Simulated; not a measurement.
# Simulated STM of Nb(100)-p(2x2)-In surface alloy, part 3 of 3

What would an STM show on Nb(100)-p(2x2)-In surface alloy at several biases?

Plane-wave DFT, r2SCAN, built-in PAW (the session's first sound run).

So far, work function, upper face (eV): step 2 (relaxation) 3.77; step 3 (band densities for the images) 3.76.

**4. The same run with other settings**

Level of this step: plane-wave DFT, r2SCAN, built-in PAW; Tersoff-Hamann images.

A run with a changed input: it repeats the earlier run that gave the images with kpoints.mp_grid.grid from [10, 10, 1] to [3, 3, 1]; its output block differs too.

The input, input.yaml:

```yaml
crystal:
  lattice:
    - [6.6, 0.0, 0.0]
    - [0.0, 6.6, 0.0]
    - [0.0, 0.0, 23.9]
  atoms:
    - { symbol: Nb, position: [0.0, 0.0, 0.3556485356] }
    - { symbol: Nb, position: [0.0, 0.5, 0.3556485356] }
    - { symbol: Nb, position: [0.5, 0.0, 0.3556485356] }
    - { symbol: Nb, position: [0.5, 0.5, 0.3556485356] }
    - { symbol: Nb, position: [0.25, 0.25, 0.4246861925] }
    - { symbol: Nb, position: [0.25, 0.75, 0.4246861925] }
    - { symbol: Nb, position: [0.75, 0.25, 0.4246861925] }
    - { symbol: Nb, position: [0.75, 0.75, 0.4246861925] }
    - { symbol: Nb, position: [0.0, 0.0, 0.4899914062] }
    - { symbol: Nb, position: [0.0, 0.5, 0.4938802713] }
    - { symbol: Nb, position: [0.5, 0.0, 0.4938802713] }
    - { symbol: Nb, position: [0.5, 0.5, 0.4916259708] }
    - { symbol: Nb, position: [0.2500661592, 0.2500661592, 0.56381907] }
    - { symbol: Nb, position: [0.2500661592, 0.7499338408, 0.56381907] }
    - { symbol: Nb, position: [0.7499338408, 0.2500661592, 0.56381907] }
    - { symbol: Nb, position: [0.7499338408, 0.7499338408, 0.56381907] }
    - { symbol: Nb, position: [0.0, 0.0, 0.6171195917] }
    - { symbol: Nb, position: [0.0, 0.5, 0.6260380041] }
    - { symbol: Nb, position: [0.5, 0.0, 0.6260380041] }
    - { symbol: In, position: [0.5, 0.5, 0.6399011226] }
kpoints:
  mp_grid: { grid: [3, 3, 1] }
hamiltonian:
  xc: r2scan
scf:
  occupations: { method: fermi_dirac, width: 0.05 }
  convergence: { dr2_threshold: 1.0e-09 }
  n_extra_bands: 38
efield:
  axis: 3
  dipole_correction: true
  ramp_position: 0.97
  ramp_width: 0.06
output:
  band_densities: [{ e_range: [-0.4, 0] }, { e_range: [0, 0.4] }]
  write_potential: true
  write_density: true
  volumetric_format: npy
```

Run with:

```bash
dft run input.yaml --threads 4 --pin off --max-ram 12288MiB --backend cpu --events-out ev --progress --plain --runs-dir out
```

Numbers of over 12 decimals in the logs are rounded to 6 here.

Log:

```text
[...]
Crystal: 20 atoms, lattice volume = 1041.084 Å³
Basis set: ecut = 500 eV, 26295 PW (Γ), exchange–correlation on 200×200×720 points (64 copies of the dense FFT grid, shifted against one another)
Bands: 168, of which v1, the nominal top of the filled ones, is band 130 counted from 1 (129 counted from 0)
Symmetry: 8 space group operations
[...]
k-points: 3 of 9
[...]
SCF iter   1: F=—  HF=-92309.206239 eV  |F-HF|=—  |Δ(HF+E_count)|=         —  Δρ=1.13e-2  dr2=2.15e1  dr2_τ=4.23e-1  ethr=1.77e-3  p=0.001 e·Å  D=1.75e-4 V/Å  ΔV_dip=-0.00 eV  dr2_dipole=6.33e0  V_vac-E_F(+/−)=4.01/4.02 eV  ⟨swp⟩=9.7  Hψ=2443  notcnv=0  defer=31
[...]
SCF iter  13: F=-92308.682152 eV  HF=-92308.682152 eV  |F-HF|=1.31e-10  |Δ(HF+E_count)|=   2.18e-9  Δρ=1.22e-7  dr2=2.43e-10  dr2_τ=3.66e-11  ethr=1.00e-12  p=-0.032 e·Å  D=-5.65e-3 V/Å  ΔV_dip=0.13 eV  dr2_dipole=1.85e-13  V_vac-E_F(+/−)=3.80/3.66 eV  ⟨swp⟩=19.7  Hψ=2032  notcnv=0
SCF 1 converged in 13 iterations: F = -92308.682152 eV  dr2 = 2.43e-10
[...]
SCF converged after 13 iterations
Free energy (F): -92308.682152 eV
[...]
Internal energy: -92308.522649 eV  (E = F + TS)
E sigma→0 (E₀):  -92308.602401 eV
Entropy (-TS):   -0.159503 eV (-7.975 meV/atom)
Fermi energy:    3.856082 eV
Dipole field:    D = -0.005648 V/Å  (p = -0.032493 e·Å, saw-weighted, corrected)
Work function:   Φ+ = 3.7968 eV   Φ− = 3.6618 eV
[...]
--- Band table (eV) ---
  k-point 0: bands = [... 126 lower, 3.9246, 4.0298, 4.0298, 4.0935, 4.0935, 4.1906, 4.1906, 4.3822, ... 34 higher]
  k-point 1: bands = [... 126 lower, 3.6384, 3.6705, 3.8300, 3.9035, 3.9330, 3.9450, 4.0519, 4.2080, ... 34 higher]
  k-point 2: bands = [... 126 lower, 3.2775, 3.2795, 3.3655, 3.3739, 3.6415, 3.8044, 4.0876, 4.0956, ... 34 higher]
--- Band densities, each state counted as filled ---
  window                                       electrons  max residual (eV)  cut levels
  e_range: [-0.4, 0]                            7.777778             2.3e-6           0
  e_range: [0, 0.4]                             9.555556             1.7e-5           0
```

Elapsed: 45 s, on 4 threads of Arm Neoverse V2, shared host; peak memory 4.2 GiB.

```csv
quantity,this run,earlier run,difference
"work function, upper face (eV)",3.797,3.756,0.040
"work function, lower face (eV)",3.662,3.702,-0.040
dipole along the normal (e·Å),-0.03249,-0.01305,-0.019
decay constant at -0.4 V (Å⁻¹),1.058,1.038,0.020
"corrugation at -0.4 V, setpoint from 2.5 Å (Å)",0.6068,0.5069,0.100
decay constant at +0.4 V (Å⁻¹),1.022,1.008,0.014
"corrugation at +0.4 V, setpoint from 2.5 Å (Å)",0.8232,0.8269,-0.0038
```

What moves beyond 0.01 in its unit (for the dipole 0.5 % and 5e-5 e·Å, for corrugations under 0.1 Å a tenth of their size): dipole along the normal (-0.0194 e·Å), corrugation at -0.4 V, setpoint from 2.5 Å (+0.0999 Å), work function, lower face (-0.0404 eV), work function, upper face (+0.0403 eV) and decay constant at -0.4 V (+0.0201 Å⁻¹), among others.

The change shows in the results, which are not taken further.

**5. The same run with other settings**

An input spoilt on purpose, to show how the run answers: it repeats the earlier run that gave the images with ENCUT to 400, and scf.max_iter set to 75; its output block differs too.

Edit input.yaml of step 4 so:

```diff
@@ -27,3 +27,3 @@
 kpoints:
-  mp_grid: { grid: [3, 3, 1] }
+  mp_grid: { grid: [10, 10, 1] }
 hamiltonian:
@@ -34,2 +34,3 @@
   n_extra_bands: 38
+  max_iter: 75
 efield:
@@ -44 +45,2 @@
   volumetric_format: npy
+ENCUT: 400
```

Log:

```text
Error: YAML parse error: error: line 46 column 1: unknown field `ENCUT`, expected one of crystal, accuracy, basis, kpoints, hamiltonian, magnetization, projection, total_charge, correlation, batch, efield, external_charges, scf, relax, neb, saddle, md, ramp, phonons, dielectric, real_time, elastic, magnetic_configurations, gw, evaluate, workflow, output, checkpoint, execution
  --> <input>:46:1
   |
44 |   write_density: true
45 |   volumetric_format: npy
46 | ENCUT: 400
   | ^ unknown field `ENCUT`, expected one of crystal, accuracy, basis, kpoints, hamiltonian, magnetization, projection, total_charge, correlation, batch, efield, external_charges, scf, relax, neb, saddle, md, ramp, phonons, dielectric, real_time, elastic, magnetic_configurations, gw, evaluate, workflow, output, checkpoint, execution
```

It took 0.02 s on 4 threads; peak memory 0.022 GiB.

The input was rejected at the start.

The program's message: “Error: YAML parse error: error: line 46 column 1: unknown field `ENCUT`, expected one of crystal, accuracy, basis, kpoints, hamiltonian, magnetization, projection, total_charge, correlation, batch, ef …”

The fault put into the input: a keyword of another program.

**6. Summary of results**

| Quantity | Value |
| --- | --- |
| work function | 3.76 eV |
| filled states, sample bias -0.05 V, setpoint the mean density at 2.5 Å | corrugation 0.88 Å, highest over In |
| filled states, sample bias -0.05 V, setpoint the mean density at 4 Å | corrugation 0.55 Å, highest over In |
| filled states, sample bias -0.4 V, setpoint the mean density at 2.5 Å | corrugation 0.51 Å, highest over In |
| filled states, sample bias -0.4 V, setpoint the mean density at 4 Å | corrugation 0.29 Å, highest over In |
| filled states, sample bias -1.2 V, setpoint the mean density at 2.5 Å | corrugation 0.53 Å, highest over In |
| filled states, sample bias -1.2 V, setpoint the mean density at 4 Å | corrugation 0.33 Å, highest over In |
| empty states, sample bias +0.05 V, setpoint the mean density at 2.5 Å | corrugation 1.4 Å, highest over In |
| empty states, sample bias +0.05 V, setpoint the mean density at 4 Å | corrugation 1.1 Å, highest over In |
| empty states, sample bias +0.4 V, setpoint the mean density at 2.5 Å | corrugation 0.83 Å, highest over In |
| empty states, sample bias +0.4 V, setpoint the mean density at 4 Å | corrugation 0.50 Å, highest over In |
| empty states, sample bias +1.2 V, setpoint the mean density at 2.5 Å | corrugation 0.40 Å, highest over In |
| empty states, sample bias +1.2 V, setpoint the mean density at 4 Å | corrugation 0.087 Å, highest over In |

What this shows: The bright spots lie over In in the filled states and over In in the empty states, with corrugations from 0.087 to 1.4 Å. Between 3 and 5 Å the density falls as exp(−2κz) with κ from 0.92 to 1.11 Å⁻¹, so the current drops by a factor of 6.3 to 9.1 per ångström. Windows of 0.1 eV or less hold few states of the mesh, so their images are sensitive to sampling. The Tersoff-Hamann model takes an s-wave tip and leaves out forces between tip and sample. Images nearer than 3 Å are at the edge of what it can describe. The in-plane cell was held at the value typed in, not relaxed. Spin-orbit coupling is left out, which matters for the bands of elements this heavy.

[Logs are printed without paths, hosts, clocks, repeated set-up lines and the standing remarks that a program may print on its own settings, such as how far it seeks lower states.]

[Hosts, paths, dates, database ids (printed as entryN), source tags and the programs' standing remarks are cut or masked in the printed files.]
